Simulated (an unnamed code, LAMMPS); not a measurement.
# Glassy CaAl2SiO6 (110 atoms): cheaper and dearer calculations compared, part 3 of 4

Aim: see how far forces, energy, pressure and gap of glassy CaAl2SiO6 (110 atoms) move when the settings change, and what each change costs. A setting counts as converged where the r.m.s. difference of forces stays under 1 % of the r.m.s. force.

unnamed code; Kohn-Sham DFT, PBE, PAW (set soft_2), plane waves.

The cell: 22 Al, 11 Ca, 66 O and 11 Si. The quench rate of 10 K/ps far exceeds what a furnace or splat quench reaches. The network of bonds at the start is that of the classical potential that made the cell. The Brillouin zone is sampled at Γ only, in a cell whose shortest periodic width is 11 Å.

So far. Step 6 (Cutoff 250 eV): Forces differ from the reference by 119 meV/Å r.m.s., 11 % of their size, far over a tolerance of 1 %; the energy by +1144 meV/atom, the pressure by +2.3 GPa and the gap by -0.10 eV. The setting is coarser than the default on purpose. Step 7 (Functional HSE06): Forces differ from the reference by 148 meV/Å r.m.s., 14 % of their size; the pressure by -4.6 GPa and the gap by +1.5 eV.

## 8. Support functions medium

With localised support functions most steps grow linearly with size, though the diagonalisation grows faster unless the density matrix is cut; this run measures error and cost at this size. Besides, the program derives a nominal cutoff of 464 eV for this run, against the reference's 420.

This step: Kohn-Sham DFT, PBE, PAW (set soft_2), localised support functions (medium) (unnamed code).

input.yaml reads:

```yaml
crystal:
  lattice:
    - [11.0538, 0.0, 0.0]
    - [0.0, 11.0538, 0.0]
    - [0.0, 0.0, 11.0538]
  atoms:
    [... the 110 atom lines of step 3 ...]
kpoints:
  mp_grid: { grid: [1, 1, 1] }
hamiltonian:
  xc: pbe
scf:
  occupations: { method: fixed }
  eigensolver: { kind: { support_functions: { accuracy: medium } } }
  max_iter: 150
output:
  forces: true
  stress: true
  populations: true
  dos:
    method: { smearing: { sigma: 0.08 } }
    de: 0.1
    projected: { site_lists: { Al: [Al], Ca: [Ca], O: [O], Si: [Si] } }
  eigenvalues: true
```

The run is started by

```console
> dft run input.yaml --threads 8 --pin off --max-ram 15872MiB --backend cpu --events-out ev --progress --plain --runs-dir out
```

Numbers of over 12 decimals in the logs are rounded to 6 here.

Output:

```text
[...]
Warning: basis.ecutwfc = 464 eV, auto-derived: no grid that the accuracy of the support functions lays serves the files at the lower one that their records recommend; a deck with other species or settings can derive another value
[...]
Crystal: 110 atoms, lattice volume = 1350.625 Å³
Basis set: ecut = 464 eV, 30647 PW (Γ), exchange–correlation on 180×180×180 points (8 copies of the dense FFT grid, shifted against one another)
Bands: 370, of which v1, the nominal top of the filled ones, is band 308 counted from 1 (307 counted from 0)
Symmetry: 1 space group operations
k-points: 1
[...]
SCF iter   1: F=—  HF=-76380.988727 eV  |F-HF|=—  |Δ(HF+E_count)|=         —  Δρ=1.10e-1  dr2=1.85e2  ethr=1.00e-1
[...]
SCF iter  13: F=—  HF=-76400.132292 eV  |F-HF|=—  |Δ(HF+E_count)|=   5.60e-3  Δρ=2.19e-5  dr2=7.64e-6  ethr=1.01e-8  κ⁻¹=4.4e-5(r=7)
SCF iter  14: F=-76400.134555 eV  HF=-76400.134555 eV  |F-HF|=6.36e-7  |Δ(HF+E_count)|=   2.26e-3  Δρ=1.07e-5  dr2=2.12e-6  ethr=1.24e-9
SCF 1 converged in 14 iterations: F = -76400.171391 eV  dr2 = 2.12e-6
[...]
SCF converged after 14 iterations
[...]
Free energy (F): -76400.171391 eV
[...]
Internal energy: -76400.171391 eV  (E = F + TS)
E sigma→0 (E₀):  -76400.171391 eV
Fermi energy:    5.711305 eV
[...]
Σ components = -76400.171391   (vs F -76400.171391, Δ=0.00e0)
--- Forces (eV/Å), atoms counted from 1 ---
  atom   1  Al     0.15611152    -0.02863091    -1.46624972
  atom   2  Al     0.28655228    -1.88479973     0.61956467
  atom   3  Al     0.32812115     0.00768924    -0.03278530
  atom   4  Al    -0.22080400    -0.81958227     0.47076087
[...]
atom 110  Si     1.14653066     1.16329352    -0.68425906
  max |Σ_I F_I| component: 3.98e-3 eV/Å
--- Stress (GPa, compression-positive) ---
        7.894808       1.201966       0.295900
        1.201967      10.200808       0.514312
        0.295897       0.514312       9.308066
  P = ⅓ Tr σ = 9.1346 GPa (91.346 kbar)
--- Band table (eV) ---
[...]
--- Löwdin populations: 110 sites ---
  site symbol       q [e]
     0     Al      1.7250
     1     Al      1.6767
     2     Al      1.5925
[...]
109     Si      2.3191
  spilling = 0.012050 (of n_electrons = 616.000000)
[...]
```

Elapsed: 1.7 min, on 8 threads of Intel Xeon Platinum 8375C at 2.90GHz (Ice Lake), shared host; peak memory 4.4 GiB.

Keys that differ from the reference: support_functions.accuracy = "medium" and scf.max_iter = 150.

Forces differ from the reference by 0.78 meV/Å r.m.s., 0.075 % of their size, well within a tolerance of 1 %; the energy by -4.4 meV/atom. It took 1.7 min and 14 cycles; the reference's time can't be set against it, since the two runs asked for unlike analyses.

## 9. R2SCAN+rVV10 (500 eV)

The model changes to r2SCAN+rVV10: the semilocal functional is swapped along with the treatment of dispersion, so the differences belong to both. Besides, the cutoff goes from 420 to 500 eV.

This step: Kohn-Sham DFT, r2SCAN+rVV10, PAW (set soft_2), plane waves (unnamed code).

input.yaml, the sections that differ from step 8:

```yaml
hamiltonian:
  xc: r2scan
  dispersion: rvv10
scf:
  occupations: { method: fixed }
output:
  forces: true
  stress: true
  populations: true
  dos:
    method: { smearing: { sigma: 0.15 } }
    de: 0.1
    projected: { site_lists: { Al: [Al], Ca: [Ca], O: [O], Si: [Si] } }
  eigenvalues: true
# crystal, kpoints: as in step 8
```

Output:

```text
[...]
Crystal: 110 atoms, lattice volume = 1350.625 Å³
Basis set: ecut = 500 eV, 34457 PW (Γ), exchange–correlation on 384×384×384 points (64 copies of the dense FFT grid, shifted against one another)
Bands: 418, of which v1, the nominal top of the filled ones, is band 308 counted from 1 (307 counted from 0)
Symmetry: 1 space group operations
[...]
k-points: 1
[...]
rVV10 density: all electrons in the spheres
[...]
SCF iter   1: F=—  HF=-76605.679133 eV  |F-HF|=—  |Δ(HF+E_count)|=         —  Δρ=6.89e-3  dr2=6.79e-1  dr2_τ=7.34e0  ethr=1.77e-3  ⟨swp⟩=6.0  Hψ=1518  notcnv=0  defer=108
[...]
SCF iter   9: F=—  HF=-76609.259322 eV  |F-HF|=—  |Δ(HF+E_count)|=   1.09e-7  Δρ=2.74e-6  dr2=1.12e-7  dr2_τ=1.24e-8  ethr=2.28e-10  ⟨swp⟩=3.0  Hψ=551  notcnv=0  defer=107
SCF iter  10: F=-76609.259322 eV  HF=-76609.259322 eV  |F-HF|=1.08e-8  |Δ(HF+E_count)|=   2.13e-8  Δρ=1.58e-6  dr2=3.04e-8  dr2_τ=4.16e-9  ethr=1.62e-11  ⟨swp⟩=19.0  Hψ=2990  notcnv=0
SCF 1 converged in 10 iterations: F = -76609.259322 eV  dr2 = 3.04e-8
[...]
SCF converged after 10 iterations
Free energy (F): -76609.259322 eV
[...]
Internal energy: -76609.259322 eV  (E = F + TS)
E sigma→0 (E₀):  -76609.259322 eV
Fermi energy:    5.333530 eV
[...]
Σ components = -76609.259322   (vs F -76609.259322, Δ=0.00e0)
--- Forces (eV/Å), atoms counted from 1 ---
  atom   1  Al     0.19697574    -0.10809373    -1.54926050
  atom   2  Al     0.35092571    -1.89752714     0.59301730
  atom   3  Al     0.28222934     0.02327639    -0.01011805
  atom   4  Al    -0.30106549    -0.88185727     0.48409020
[...]
atom 110  Si     1.12400613     1.17405095    -0.74053220
  max |Σ_I F_I| component: 9.77e-5 eV/Å
--- Stress (GPa, compression-positive) ---
        2.456467       1.235386       0.332866
        1.235374       4.692391       0.564824
        0.332880       0.564805       4.018278
  P = ⅓ Tr σ = 3.7224 GPa (37.224 kbar)
--- Band table (eV) ---
[...]
--- Löwdin populations: 110 sites ---
  site symbol       q [e]
     0     Al      1.6770
     1     Al      1.6276
     2     Al      1.5482
[...]
109     Si      2.2562
  spilling = 0.011900 (of n_electrons = 616.000000)
```

It took 82 s on 8 threads; peak memory 5.3 GiB; 10 min of CPU time.

Keys that differ from the reference: hamiltonian.dispersion = "rvv10" and hamiltonian.xc = "r2scan".

Forces differ from the reference by 107 meV/Å r.m.s., 10 % of their size; the pressure by -5.4 GPa and the gap by +0.41 eV. It took 82 s and 10 cycles; the reference's time can't be set against it, since the two runs asked for unlike analyses.

## 10. JTH PAW set (1380 eV)

Another set of potentials is tried, to see how much of the result hangs on them. Both sets freeze the same number of core electrons. Besides, the cutoff goes from 420 to 1380 eV.

This step: Kohn-Sham DFT, PBE, PAW (jth set), plane waves (unnamed code).

input.yaml, the sections that differ from step 9:

```yaml
hamiltonian:
  xc: pbe
  pseudopotentials: { kind: paw, source: jth }
output:
  forces: true
  stress: true
  populations: true
  dos:
    method: { smearing: { sigma: 0.1 } }
    de: 0.1
    projected: { site_lists: { Al: [Al], Ca: [Ca], O: [O], Si: [Si] } }
  eigenvalues: true
# crystal, kpoints, scf: as in step 9
```

Output:

```text
Warning: <dir> the checks of this Al dataset prove no rule for summing its radial tables, as where they were carried onto another mesh than they were made on, and Gregory's rule is taken, under which a leading mesh point left out moves its sums only by what lay on the interval it spanned. [...]
Warning: <dir> the checks of this Ca dataset prove no rule for summing its radial tables, as where they were carried onto another mesh than they were made on, and Gregory's rule is taken, under which a leading mesh point left out moves its sums only by what lay on the interval it spanned. [...]
Warning: <dir> the checks of this O dataset prove no rule for summing its radial tables, as where they were carried onto another mesh than they were made on, and Gregory's rule is taken, under which a leading mesh point left out moves its sums only by what lay on the interval it spanned. [...]
Warning: <dir> the checks of this Si dataset prove no rule for summing its radial tables, as where they were carried onto another mesh than they were made on, and Gregory's rule is taken, under which a leading mesh point left out moves its sums only by what lay on the interval it spanned. [...]
[...]
Crystal: 110 atoms, lattice volume = 1350.625 Å³
Basis set: ecut = 1380 eV, 157371 PW (Γ), exchange–correlation on 360×360×360 points (8 copies of the dense FFT grid, shifted against one another)
Bands: 418, of which v1, the nominal top of the filled ones, is band 308 counted from 1 (307 counted from 0)
Symmetry: 1 space group operations
[...]
k-points: 1
[...]
SCF iter   1: F=—  HF=-76460.018675 eV  |F-HF|=—  |Δ(HF+E_count)|=         —  Δρ=1.03e-1  dr2=1.90e2  ethr=3.10e-3  ⟨swp⟩=7.0  Hψ=2117  notcnv=0  defer=105
[...]
SCF iter  13: F=—  HF=-76395.796633 eV  |F-HF|=—  |Δ(HF+E_count)|=   6.90e-7  Δρ=4.44e-6  dr2=2.16e-7  ethr=1.45e-10  ⟨swp⟩=4.0  Hψ=628  notcnv=0  defer=107
SCF iter  14: F=-76395.796633 eV  HF=-76395.796633 eV  |F-HF|=3.10e-8  |Δ(HF+E_count)|=   2.11e-8  Δρ=1.46e-6  dr2=2.76e-8  ethr=1.62e-11  ⟨swp⟩=24.0  Hψ=4095  notcnv=0
SCF 1 converged in 14 iterations: F = -76395.796633 eV  dr2 = 2.76e-8
[...]
SCF converged after 14 iterations
Free energy (F): -76395.796633 eV
[...]
Internal energy: -76395.796633 eV  (E = F + TS)
E sigma→0 (E₀):  -76395.796633 eV
Fermi energy:    5.717703 eV
[...]
Σ components = -76395.796633   (vs F -76395.796633, Δ=0.00e0)
--- Forces (eV/Å), atoms counted from 1 ---
  atom   1  Al     0.16235429     0.05094791    -1.47872389
  atom   2  Al     0.24346905    -1.89462126     0.70106832
  atom   3  Al     0.39326851    -0.06711286    -0.08797742
  atom   4  Al    -0.20833668    -0.78459355     0.47898476
[...]
atom 110  Si     1.11184670     1.14395671    -0.67891372
  max |Σ_I F_I| component: 8.12e-5 eV/Å
--- Stress (GPa, compression-positive) ---
        7.698974       1.267099       0.264990
        1.267099      10.111189       0.474319
        0.264990       0.474319       9.139136
  P = ⅓ Tr σ = 8.9831 GPa (89.831 kbar)
--- Band table (eV) ---
[...]
--- Löwdin populations: 110 sites ---
  site symbol       q [e]
     0     Al      1.7028
     1     Al      1.6870
     2     Al      1.6097
[...]
109     Si      2.2456
  spilling = 0.008080 (of n_electrons = 616.000000)
```

Wall time 57 s (8 threads); peak memory 13 GiB.

Notices of the run: radial quadrature taken.

Keys that differ from the reference: hamiltonian.pseudopotentials.kind = "paw" and hamiltonian.pseudopotentials.source = "jth".

Forces differ from the reference by 96 meV/Å r.m.s., 9.2 % of their size; the pressure by -0.15 GPa and the gap by -0.0086 eV. It took 57 s and 14 cycles; the reference's time can't be set against it, since the two runs asked for unlike analyses.

## 11. Functional PBE0

PBE0 mixes in a quarter of exact exchange at all ranges.

This step: Kohn-Sham DFT, PBE0, PAW (set soft_2), plane waves (unnamed code).

input.yaml: that of step 10 with these lines changed.

```diff
@@ -10,4 +10,3 @@
 hamiltonian:
-  xc: pbe
-  pseudopotentials: { kind: paw, source: jth }
+  xc: pbe0
 scf:
```

Output:

```text
[...]
Crystal: 110 atoms, lattice volume = 1350.625 Å³
Basis set: ecut = 420 eV, 26529 PW (Γ), exchange–correlation on 150×150×150 points (8 copies of the dense FFT grid, shifted against one another)
Bands: 418, of which v1, the nominal top of the filled ones, is band 308 counted from 1 (307 counted from 0)
Symmetry: 1 space group operations
[...]
k-points: 1
[...]
SCF iter   1: F=—  HF=-76399.617787 eV  |F-HF|=—  |Δ(HF+E_count)|=         —  Δρ=2.07e-3  dr2=6.95e-2  ethr=1.77e-3  ⟨swp⟩=10.0  Hψ=2659  notcnv=0
[...]
SCF iter   4: F=-76399.639847 eV  HF=-76399.639790 eV  |F-HF|=5.71e-5  |Δ(HF+E_count)|=   3.32e-3  Δρ=2.81e-4  dr2=7.43e-4  ethr=4.13e-7  ⟨swp⟩=4.0  Hψ=1252  notcnv=0
SCF 1 stopped early in 4 iterations: F = -76399.639847 eV  dr2 = 7.43e-4
[...]
Exchange kernel: α = 0.2500, full range, Wigner–Seitz truncation, v(0) = 4187.6086 eV·Å³, q-mesh 1×1×1, nearest image of the exchange supercell L = 11.05 Å, pair-density grid 54×54×54, without the augmentation charges, whose exchange is taken in its separable form (sized by the pseudopotential files, 75×75×75 at the most)
Frozen-core exchange: fock
SCF iter   1: F=—  HF=-76431.895877 eV  |F-HF|=—  |Δ(HF+E_count)|=         —  Δρ=6.76e-3  dr2=6.83e-1  ethr=1.21e-6  ⟨swp⟩=11.0  Hψ=2510  notcnv=0
[...]
SCF iter   7: F=-76431.914194 eV  HF=-76431.914197 eV  |F-HF|=3.57e-6  |Δ(HF+E_count)|=   1.69e-4  Δρ=3.44e-5  dr2=2.21e-5  ethr=1.55e-9  ⟨swp⟩=4.0  Hψ=2076  notcnv=0
SCF 2 stopped early in 7 iterations: F = -76431.914194 eV  dr2 = 2.21e-5
[...]
hybrid outer 1: dexx = +3.024e-1 eV, tail = 2.71e-4 eV
[...]
Frozen-core exchange: fock
SCF iter   1: F=—  HF=-76431.911920 eV  |F-HF|=—  |Δ(HF+E_count)|=         —  Δρ=3.96e-5  dr2=1.65e-5  ethr=2.20e-7  ⟨swp⟩=8.0  Hψ=1181  notcnv=0
[...]
SCF iter   5: F=—  HF=-76431.911923 eV  |F-HF|=—  |Δ(HF+E_count)|=   7.24e-8  Δρ=1.27e-6  dr2=1.47e-8  ethr=4.62e-12 (applied; sched 2.33e-12)  ⟨swp⟩=14.0  Hψ=1508  notcnv=0  defer=1
SCF iter   6: F=-76431.911923 eV  HF=-76431.911923 eV  |F-HF|=9.31e-10  |Δ(HF+E_count)|=   3.30e-9  Δρ=3.43e-7  dr2=1.41e-9  ethr=8.07e-12 (applied; sched 2.30e-12)  ⟨swp⟩=3.0  Hψ=938  notcnv=0
SCF 3 converged in 6 iterations: F = -76431.911923 eV  dr2 = 1.41e-9
[...]
Free energy (F): -76431.911923 eV
Frozen-core exchange: fock
[...]
Internal energy: -76431.911923 eV  (E = F + TS)
E sigma→0 (E₀):  -76431.911923 eV
Fermi energy:    4.199273 eV
[...]
Σ components = -76431.911923   (vs F -76431.911923, Δ=0.00e0)
--- Forces (eV/Å), atoms counted from 1 ---
  atom   1  Al     0.20139067    -0.17468797    -1.55751541
  atom   2  Al     0.37259510    -1.89649679     0.56520541
  atom   3  Al     0.25836771     0.07765424     0.01891756
  atom   4  Al    -0.30086651    -0.93105122     0.49112791
[...]
atom 110  Si     1.13650516     1.20251421    -0.79422324
  max |Σ_I F_I| component: 2.71e-4 eV/Å
--- Stress (GPa, compression-positive) ---
        3.243163       1.225619       0.393838
        1.225619       5.264681       0.527409
        0.393834       0.527408       4.863306
  P = ⅓ Tr σ = 4.4570 GPa (44.570 kbar)
--- Band table (eV) ---
[...]
--- Löwdin populations: 110 sites ---
  site symbol       q [e]
     0     Al      1.6735
     1     Al      1.6230
     2     Al      1.5422
[...]
109     Si      2.2578
  spilling = 0.011654 (of n_electrons = 616.000000)
```

Elapsed: 2.7 min, on 8 threads; peak memory 4.5 GiB; 20 min of CPU time.

Forces differ from the reference by 150 meV/Å r.m.s., 14 % of their size; the pressure by -4.7 GPa and the gap by +2.3 eV. It took 2.7 min and 17 cycles; the reference's time can't be set against it, since the two runs asked for unlike analyses.

## 12. With hamiltonian.dispersion = "d3bj"

Changed here: hamiltonian.dispersion = "d3bj".

This step: Kohn-Sham DFT, PBE+D3(BJ), PAW (set soft_2), plane waves (unnamed code).

input.yaml: that of step 11 with these lines changed.

```diff
@@ -10,3 +10,4 @@
 hamiltonian:
-  xc: pbe0
+  xc: pbe
+  dispersion: d3bj
 scf:
```

Output:

```text
[...]
Crystal: 110 atoms, lattice volume = 1350.625 Å³
Basis set: ecut = 420 eV, 26529 PW (Γ), exchange–correlation on 150×150×150 points (8 copies of the dense FFT grid, shifted against one another)
Bands: 418, of which v1, the nominal top of the filled ones, is band 308 counted from 1 (307 counted from 0)
Symmetry: 1 space group operations
[...]
k-points: 1
[...]
SCF iter   1: F=—  HF=-76419.919855 eV  |F-HF|=—  |Δ(HF+E_count)|=         —  Δρ=2.05e-3  dr2=6.88e-2  ethr=1.77e-3  ⟨swp⟩=6.0  Hψ=1509  notcnv=0  defer=107
[...]
SCF iter   8: F=—  HF=-76419.938797 eV  |F-HF|=—  |Δ(HF+E_count)|=   1.83e-6  Δρ=8.48e-6  dr2=8.19e-7  ethr=3.90e-10  ⟨swp⟩=2.0  Hψ=559  notcnv=0  defer=107
SCF iter   9: F=-76419.938797 eV  HF=-76419.938797 eV  |F-HF|=6.66e-9  |Δ(HF+E_count)|=   1.40e-7  Δρ=2.53e-6  dr2=7.09e-8  ethr=1.62e-11  ⟨swp⟩=18.0  Hψ=3425  notcnv=0
SCF 1 converged in 9 iterations: F = -76419.938797 eV  dr2 = 7.09e-8
[...]
SCF converged after 9 iterations
Free energy (F): -76419.938797 eV
[...]
Internal energy: -76419.938797 eV  (E = F + TS)
E sigma→0 (E₀):  -76419.938797 eV
Fermi energy:    5.710915 eV
[...]
Σ components = -76419.938797   (vs F -76419.938797, Δ=0.00e0)
--- Forces (eV/Å), atoms counted from 1 ---
  atom   1  Al     0.14374161    -0.03874365    -1.47025354
  atom   2  Al     0.28744088    -1.88123259     0.61761792
  atom   3  Al     0.33496331     0.02248507    -0.02462596
  atom   4  Al    -0.21737513    -0.83202434     0.46924961
[...]
atom 110  Si     1.16469429     1.15827465    -0.68918577
  max |Σ_I F_I| component: 8.88e-5 eV/Å
--- Stress (GPa, compression-positive) ---
        5.393353       1.205251       0.296113
        1.205252       7.723870       0.527531
        0.296110       0.527531       6.797029
  P = ⅓ Tr σ = 6.6381 GPa (66.381 kbar)
--- Band table (eV) ---
[...]
--- Löwdin populations: 110 sites ---
  site symbol       q [e]
     0     Al      1.7246
     1     Al      1.6762
     2     Al      1.5920
[...]
109     Si      2.3186
  spilling = 0.012014 (of n_electrons = 616.000000)
```

Wall time 11 s (8 threads); peak memory 2 GiB.

Forces differ from the reference by 6.3 meV/Å r.m.s., 0.60 % of their size; the pressure by -2.5 GPa.

## 13. All settings compared

Differences are against the plane-wave reference (Kohn-Sham DFT, PBE, PAW (set soft_2), plane waves), whose r.m.s. force component is 1.05 eV/Å. Energies are set beside the reference only for runs with its functional, potentials and electron count. The program adds a Pulay correction for the finite basis to its stress, so pressure follows the cutoff otherwise than in a code without one. Times are for 8 threads of Intel Xeon Platinum 8375C at 2.90GHz (Ice Lake), shared host. The reference's time includes ELF and grids, which some other runs skip.

```
                            run  Δ force, r.m.s. (meV/Å)  share of r.m.s. force (%)  Δ energy (meV/atom)  Δ pressure (GPa)  Δ gap (eV)  cycles     time  host memory (GiB)
                      reference                        -                          -                    -                 -           -       9     12 s                2.0
          support functions low                    0.885                     0.0846                -4.33            0.0108      7.0e-4      13     54 s                3.0
              functional PBEsol                     40.1                       3.83                    -             -3.55     -0.0767      10    8.8 s                2.0
                  cutoff 250 eV                      119                       11.3                 1144              2.34      -0.103      11    5.3 s                1.2
               functional HSE06                      148                       14.1                    -             -4.57        1.51      16  2.4 min                4.5
       support functions medium                    0.782                     0.0748                -4.36             0.004      1.0e-4      14  1.7 min                4.4
          r2SCAN+rVV10 (500 eV)                      107                       10.2                    -             -5.41       0.414      10     82 s                5.3
          JTH PAW set (1380 eV)                     95.9                       9.17                    -            -0.147     -0.0086      14     57 s                 13
                functional PBE0                      150                       14.4                    -             -4.67        2.27      17  2.7 min                4.5
hamiltonian.dispersion = "d3bj"                     6.29                      0.602                    -             -2.49           0       9     11 s                2.0
```

(Continued in part 4 of 4.)

[Logs are printed without paths, hosts, clocks, repeated set-up lines and the standing remarks that a program may print on its own settings, such as how far it seeks lower states.]

[Hosts, paths, dates, database ids (printed as entryN), source tags and the programs' standing remarks are cut or masked in the printed files.]
